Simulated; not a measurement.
# Simulated STM of W(100)-(2x1)-Br, hollow site, part 2 of 2

Aim: Tersoff-Hamann images and vacuum spectra of W(100)-(2x1)-Br, hollow site.

Plane-wave DFT, PBE-D3(BJ), built-in PAW (the session's first sound run).

So far, work function, upper face (eV): step 2 (relaxation) 4.12.

## (3) Images and spectra (continued)

Band density in the ca plane at fractional y = 0.500, with atoms of W and Br within 0.2 Å of it.

Ten steps, logarithmic in the rise over the least value, from '0' (-0.04 × 1e-3 Å⁻³) to '9' (4.60 × 1e-3 Å⁻³), each cell a mean:
```
99876566777665554467886544332211111111111111
88777788877655666566766544332211111111111111
76677899976555678655555544332211111111111111
55666799974445777665555544332211111111111111
65666799974445777665555544332211111111111111
76677899976555678655555544332211111111111111
88777778877655666566766544332211111111111111
99876566777665554467886544332211111111111111
99875556777766544468887544332221111111111111
99887777787766655678886434443221111111111111
78888889987667877877765554554321111111111111
66677899975568988887645764665322111111111111
55566798864569988876525760665422111111111111
66677899975568988887645764665322111111111111
78888888987667877877765554554321111111111111
99887767787766655678886434443221111111111111
99875556777766544468887544332221111111111111
```
Columns run along c (16.0 Å, from fractional 0.31 to 0.94 of the cell), rows up along a (6.3 Å). Atoms in or near the plane, at fractional coordinates: W at (0.40, 0.25), W at (0.40, 0.75), W at (0.52, 0.25), W at (0.53, 0.75), Br at (0.66, 0.25).

Band density in the ca plane at fractional y = 0.500, with atoms of W and Br within 0.2 Å of it.

Ten steps, logarithmic in the rise over the least value, from '0' (-0.20 × 1e-2 Å⁻³) to '9' (3.62 × 1e-2 Å⁻³), each cell a mean:
```
99987656667766666667777655444444333333333333
88887777776776777777776655444443333333333333
77777888876667888876666555444443333333333333
66677898976667898876666555444443333333333333
66677898976667898876666555444443333333333333
77777888876667888876666555444443333333333333
88887777776776777777776655444443333333333333
99987656667766666667777655444444333333333333
99986556667766655567887655444444333333333333
99987766777766665678876555554444333333333333
88888888877777877777765565655444433333333333
77777899976778988887655765665444433333333333
66677898976779989887656860665544433333333333
77777899976778988887655765665444433333333333
88888888877777877777765565655444433333333333
99987666777766665678876555554444333333333333
99986556667766655567887655444444333333333333
```
Columns run along c (16.0 Å, from fractional 0.31 to 0.94 of the cell), rows up along a (6.3 Å). Atoms in or near the plane, at fractional coordinates: W at (0.40, 0.25), W at (0.40, 0.75), W at (0.52, 0.25), W at (0.53, 0.75), Br at (0.66, 0.25).

Band density in the ca plane at fractional y = 0.500, with atoms of W and Br within 0.2 Å of it.

Ten steps, logarithmic in the rise over the least value, from '0' (-0.01 Å⁻³) to '9' (0.12 Å⁻³), each cell a mean:
```
88877666677777666777777655544444444444444444
78888877877777777887776655444444444444444444
77788998987778999988766655444444444444444444
66777899986678999987766555444444444444444444
66777899986678999987766555444444444444444444
77788998987778999988766655444444444444444444
78888877877777777887776655444444444444444444
88877666677777666777777655544444444444444444
88877666667777666667777655544444444444444444
88887766777777766677776555554444444444444444
77788888887778888887765666655444444444444444
67778999987778999987656765665544444444444444
66777899977779989987656760676544444444444444
67778999987778999987655765665544444444444444
77788888887778888887765666655444444444444444
88887766777777766677776555554444444444444444
88877666667777666667777655544444444444444444
```
Columns run along c (16.0 Å, from fractional 0.31 to 0.94 of the cell), rows up along a (6.3 Å). Atoms in or near the plane, at fractional coordinates: W at (0.40, 0.25), W at (0.40, 0.75), W at (0.52, 0.25), W at (0.53, 0.75), Br at (0.66, 0.25).

By hand: a state at energy E under a flat barrier decays with κ = 0.512 √(barrier in eV) Å⁻¹. For the window at +0.05 V the mean barrier is 4.13 − (+0.03) = 4.10 eV, so κ = 1.04 Å⁻¹ for states at the zone centre; the fit gives 1.20 Å⁻¹. It is larger, as for states with momentum along the surface, which decay faster.

Over the biases and setpoints the corrugation runs from 0.29 to 0.90 Å.

## (4) Another functional: hamiltonian.xc = "lda"

This step: plane-wave DFT, LDA, built-in PAW; Tersoff-Hamann images, but for the change named below.

The geometry is kept and the functional is LDA; other changes against the main runs: but for the change named below files and no dispersion term, which doesn't act on the electrons.

Contents of input.yaml:

```yaml
crystal:
  lattice:
    - [6.32, 0.0, 0.0]
    - [0.0, 3.16, 0.0]
    - [0.0, 0.0, 25.1304408303]
  atoms:
    - { symbol: W, position: [0.0, 0.0, 0.3382352127] }
    - { symbol: W, position: [0.5, 0.0, 0.3382352127] }
    - { symbol: W, position: [0.25, 0.5, 0.4011071699] }
    - { symbol: W, position: [0.75, 0.5, 0.4011071699] }
    - { symbol: W, position: [-0.0048471205, 0.0, 0.463674017] }
    - { symbol: W, position: [0.5048471205, 0.0, 0.463674017] }
    - { symbol: W, position: [0.25, 0.5, 0.5236231979] }
    - { symbol: W, position: [0.75, 0.5, 0.5301615372] }
    - { symbol: W, position: [0.0273003135, 0.0, 0.5868819111] }
    - { symbol: W, position: [0.4726996865, 0.0, 0.5868819111] }
    - { symbol: Br, position: [0.25, 0.5, 0.6628118411] }
kpoints:
  mp_grid: { grid: [10, 20, 1] }
hamiltonian:
  xc: lda
scf:
  occupations: { method: fermi_dirac, width: 0.05 }
  convergence: { dr2_threshold: 1.0e-09 }
  n_extra_bands: 23
efield:
  axis: 3
  dipole_correction: true
  ramp_position: 0.97
  ramp_width: 0.06
output:
  band_densities: [{ e_range: [-0.4, 0] }, { e_range: [0, 0.4] }]
  write_potential: true
  write_density: true
  volumetric_format: npy
```

The run is started by

```sh
$ dft run input.yaml --threads 4 --pin off --max-ram 6144MiB --backend cpu --events-out ev --progress --plain --runs-dir out
```

Run time: 2.1 min. Hardware: 4 threads of Arm Neoverse V2, shared host; peak memory 3.5 GiB.

Numbers from this step:

```
energy at zero smearing        : -103983.1534 eV
work function, upper face      : 4.429 eV
work function, lower face      : 4.514 eV
dipole along the normal        : 0.009332 e·Å
decay constant at -0.4 V       : 1.246 Å⁻¹
decay constant at +0.4 V       : 1.218 Å⁻¹
step between the vacuum levels : -0.08455 eV
```

Tip height over the top atom over a1 and a2. Constant current at the density 4.182e-06 e/Å^3, sample bias -0.4 V.

Ten even steps from '_' (3.20 Å) to '@' (3.71 Å):
```
++**##%%@@@@@@@@%%##**++==::....______..::--==
++**##%%@@@@@@@@%%##**++==::....______....--==
++**##%%@@@@@@@@%%##**++==::..________....--==
++**##%%@@@@@@@@%%##**++--::..________....--==
==**##%%@@@@@@@@%%##**++--::..________....::==
==**##%%@@@@@@@@%%##**++--::..__________..::==
==**##%%@@@@@@@@%%##**++--::..__________..::==
==**##%%@@@@@@@@%%##**++--::..__________..::==
==**##%%@@@@@@@@%%%%**++--::..__________..::==
==**##%%@@@@@@@@@@%%**++--::..__________..::==
==**##%%@@@@@@@@@@%%**++--::..__________..::==
==**##%%@@@@@@@@@@%%**++--::..__________..::==
==**##%%@@@@@@@@@@%%**++--::..__________..::==
==**##%%@@@@@@@@@@%%**++--::..__________..::==
==**##%%@@@@@@@@%%%%**++--::..__________..::==
==**##%%@@@@@@@@%%##**++--::..__________..::==
==**##%%@@@@@@@@%%##**++--::..__________..::==
==**##%%@@@@@@@@%%##**++--::..__________..::==
==**##%%@@@@@@@@%%##**++--::..________....::==
++**##%%@@@@@@@@%%##**++--::..________....--==
++**##%%@@@@@@@@%%##**++==::..________....--==
++**##%%@@@@@@@@%%##**++==::....______....--==
++**##%%@@@@@@@@%%##**++==::....______..::--==
++**##%%@@@@@@@@%%##**++==::....______..::--==
```
Columns: a1 from 0 to 0.978; rows upwards: a2 from 0 to 0.958.

Tip height over the top atom over a1 and a2. Constant current at the density 3.430e-06 e/Å^3, sample bias +0.4 V.

Ten even steps from '_' (3.16 Å) to '@' (3.77 Å):
```
--++**##%%%%%%%%##**++==--::..__________..::--
==++**##%%%%%%%%##**++==--::..__________..::--
==++**##%%%%%%%%%%##++==--::..__________..::--
==++**##%%@@@@%%%%##++==--::..__________..::--
==++##%%%%@@@@%%%%##**==--::..__________..::--
==++##%%%%@@@@@@%%##**==--::..__________..::--
==++##%%@@@@@@@@%%##**==--::..__________..::--
==**##%%@@@@@@@@%%##**==--::..__________..::--
==**##%%@@@@@@@@%%##**++--::..__________..::--
==**##%%@@@@@@@@%%##**++--::..__________..::--
==**##%%@@@@@@@@@@##**++--::..__________..::--
==**##%%@@@@@@@@@@%%**++--::..__________..::--
==**##%%@@@@@@@@@@##**++--::..__________..::--
==**##%%@@@@@@@@%%##**++--::..__________..::--
==**##%%@@@@@@@@%%##**++--::..__________..::--
==**##%%@@@@@@@@%%##**==--::..__________..::--
==++##%%@@@@@@@@%%##**==--::..__________..::--
==++##%%%%@@@@@@%%##**==--::..__________..::--
==++##%%%%@@@@%%%%##**==--::..__________..::--
==++**##%%@@@@%%%%##++==--::..__________..::--
==++**##%%%%%%%%%%##++==--::..__________..::--
==++**##%%%%%%%%##**++==--::..__________..::--
--++**##%%%%%%%%##**++==--::..__________..::--
--++**##%%%%%%%%##**++==--::..________....::--
```
Columns: a1 from 0 to 0.978; rows upwards: a2 from 0 to 0.958.

The work function comes to 4.43 eV, +0.30 eV from the first level.

## (5) Another functional: hamiltonian.xc = "r2scan"

This step: plane-wave DFT, r2SCAN, built-in PAW; Tersoff-Hamann images, but for the change named below.

The geometry is kept and the functional is r2SCAN; other changes against the main runs: but for the change named below files, cutoff 420 → 500 and no dispersion term, which doesn't act on the electrons.

Changes to input.yaml since step 4:

```diff
@@ -20,3 +20,3 @@
 hamiltonian:
-  xc: lda
+  xc: r2scan
 scf:
```

Wall time 3.9 min (4 threads); peak memory 5 GiB; 15 min of CPU time.

Numbers from this step:

- energy at zero smearing: -106756.9982 eV
- work function, upper face: 4.152 eV
- work function, lower face: 4.187 eV
- dipole along the normal: 0.003885 e·Å
- decay constant at -0.4 V: 1.230 Å⁻¹
- decay constant at +0.4 V: 1.213 Å⁻¹
- step between the vacuum levels: -0.03520 eV

Tip height over the top atom over a1 and a2. Constant current at the density 3.490e-06 e/Å^3, sample bias -0.4 V.

Values in Å, 12 rows by 16 columns, each cell a mean:
```
3.48 3.55 3.63 3.67 3.68 3.66 3.60 3.53 3.44 3.38 3.32 3.30 3.30 3.31 3.34 3.39
3.47 3.55 3.63 3.67 3.68 3.66 3.60 3.53 3.44 3.37 3.32 3.30 3.29 3.30 3.34 3.39
3.47 3.55 3.63 3.67 3.68 3.66 3.60 3.53 3.43 3.37 3.31 3.29 3.29 3.30 3.33 3.38
3.47 3.55 3.63 3.67 3.68 3.66 3.60 3.53 3.43 3.36 3.31 3.29 3.28 3.29 3.32 3.38
3.46 3.54 3.63 3.67 3.68 3.66 3.60 3.52 3.42 3.35 3.30 3.28 3.27 3.28 3.32 3.37
3.46 3.54 3.63 3.67 3.69 3.66 3.60 3.52 3.42 3.35 3.30 3.28 3.27 3.28 3.31 3.37
3.46 3.54 3.63 3.67 3.69 3.66 3.60 3.52 3.42 3.35 3.30 3.28 3.27 3.28 3.31 3.37
3.46 3.55 3.63 3.67 3.68 3.66 3.60 3.53 3.43 3.36 3.30 3.28 3.28 3.29 3.32 3.37
3.47 3.55 3.63 3.67 3.68 3.66 3.60 3.53 3.43 3.36 3.31 3.29 3.28 3.29 3.33 3.38
3.47 3.55 3.63 3.67 3.68 3.66 3.60 3.53 3.44 3.37 3.32 3.30 3.29 3.30 3.33 3.38
3.48 3.55 3.63 3.67 3.68 3.66 3.60 3.53 3.44 3.38 3.32 3.30 3.30 3.31 3.34 3.39
3.48 3.55 3.63 3.67 3.68 3.66 3.60 3.53 3.44 3.38 3.33 3.31 3.30 3.31 3.34 3.39
```
Columns: a1 from 0 to 0.958; rows upwards: a2 from 0 to 0.958.

Tip height over the top atom over a1 and a2. Constant current at the density 2.829e-06 e/Å^3, sample bias +0.4 V.

Ten even steps from '0' (3.25 Å) to '9' (3.75 Å):
```
345678887654321100000112
345678887654321100000112
345778887754321100000112
346788888764321100000112
346788988764321000000012
356789998765321000000012
356789998765321000000012
356789998765321000000012
356899999865321000000012
457899999875421000000012
457899999875421000000012
457899999875421000000012
457899999875421000000012
457899999875421000000012
356899999865321000000012
356789998765321000000012
356789998765321000000012
356789998765321000000012
346788988764321000000012
346788888764321100000112
345778887754321100000112
345678887654321100000112
345678887654321100000112
345678887654321100000112
```
Columns: a1 from 0 to 0.958; rows upwards: a2 from 0 to 0.958.

The work function comes to 4.15 eV, +0.02 eV from the first level.

## (6) Varying the input

This step: plane-wave DFT, PBE-D3(BJ), built-in PAW; Tersoff-Hamann images.

A run with a changed input: it repeats the earlier run that gave the images with kpoints.mp_grid.grid from [10, 20, 1] to [3, 5, 1]; its output block differs too.

Changes to input.yaml since step 5:

```diff
@@ -18,5 +18,6 @@
 kpoints:
-  mp_grid: { grid: [10, 20, 1] }
+  mp_grid: { grid: [3, 5, 1] }
 hamiltonian:
-  xc: r2scan
+  xc: pbe
+  dispersion: d3bj
 scf:
```

Run time: 12 s. Hardware: 4 threads; peak memory 1.3 GiB; 48 s of CPU time.

```
                                      quantity  this run  earlier run  difference
                work function, upper face (eV)     4.163        4.130       0.033
                work function, lower face (eV)     4.226        4.223      0.0036
                 dipole along the normal (e·Å)  0.006975      0.01024     -0.0033
                decay constant at -0.4 V (Å⁻¹)     1.181        1.204      -0.022
corrugation at -0.4 V, setpoint from 3.5 Å (Å)    0.4156       0.5041      -0.088
                decay constant at +0.4 V (Å⁻¹)     1.177        1.176      6.6e-4
corrugation at +0.4 V, setpoint from 3.5 Å (Å)    0.5522       0.6286      -0.076
```

What moves beyond 0.01 in its unit (for the dipole 0.5 % and 5e-5 e·Å, for corrugations under 0.1 Å a tenth of their size): dipole along the normal (-0.00326 e·Å), corrugation at -0.4 V, setpoint from 3.5 Å (-0.0884 Å), corrugation at +0.4 V, setpoint from 3.5 Å (-0.0764 Å), work function, upper face (+0.0332 eV) and decay constant at -0.4 V (-0.0225 Å⁻¹).

The change shows in the results, which are not taken further.

## (7) The same run with other settings

Another changed input: it repeats the earlier run that gave the images with total_charge to -1; its output block differs too.

Changes to input.yaml since step 6:

```diff
@@ -18,3 +18,3 @@
 kpoints:
-  mp_grid: { grid: [3, 5, 1] }
+  mp_grid: { grid: [10, 20, 1] }
 hamiltonian:
@@ -36 +36,2 @@
   volumetric_format: npy
+total_charge: -1
```

Wall time 0.02 s (4 threads); peak memory 0.032 GiB.

The input was rejected at the start.

The program's message: “Error: efield: with total_charge ≠ 0 without external_charges — the saw-weighted dipole of a charged cell depends on the ramp position (the isolated-slab reference a dipole correction restores does no …”

## (8) Summary of results

| Quantity | Value |
| --- | --- |
| work function | 4.13 eV |
| filled states, sample bias -0.05 V, setpoint the mean density at 3.5 Å | corrugation 0.29 Å, highest over Br |
| filled states, sample bias -0.4 V, setpoint the mean density at 3.5 Å | corrugation 0.50 Å, highest over Br |
| filled states, sample bias -1.2 V, setpoint the mean density at 3.5 Å | corrugation 0.62 Å, highest over Br |
| empty states, sample bias +0.05 V, setpoint the mean density at 3.5 Å | corrugation 0.29 Å, highest over Br |
| empty states, sample bias +0.4 V, setpoint the mean density at 3.5 Å | corrugation 0.63 Å, highest over Br |
| empty states, sample bias +1.2 V, setpoint the mean density at 3.5 Å | corrugation 0.90 Å, highest over Br |

What this shows: The bright spots lie over Br in the filled states and over Br in the empty states, with corrugations from 0.29 to 0.90 Å. Between 3 and 5 Å the density falls as exp(−2κz) with κ from 1.11 to 1.22 Å⁻¹, so the current drops by a factor of 9.1 to 11 per ångström. Windows of 0.1 eV or less hold few states of the mesh, so their images are sensitive to sampling. The Tersoff-Hamann model takes an s-wave tip and leaves out forces between tip and sample. The in-plane cell was held at the value typed in, not relaxed. Spin-orbit coupling is left out, which matters for the bands of elements this heavy.

[Logs are printed without paths, hosts, clocks, repeated set-up lines and the standing remarks that a program may print on its own settings, such as how far it seeks lower states.]

[Hosts, paths, dates, database ids (printed as entryN), source tags and the programs' standing remarks are cut or masked in the printed files.]
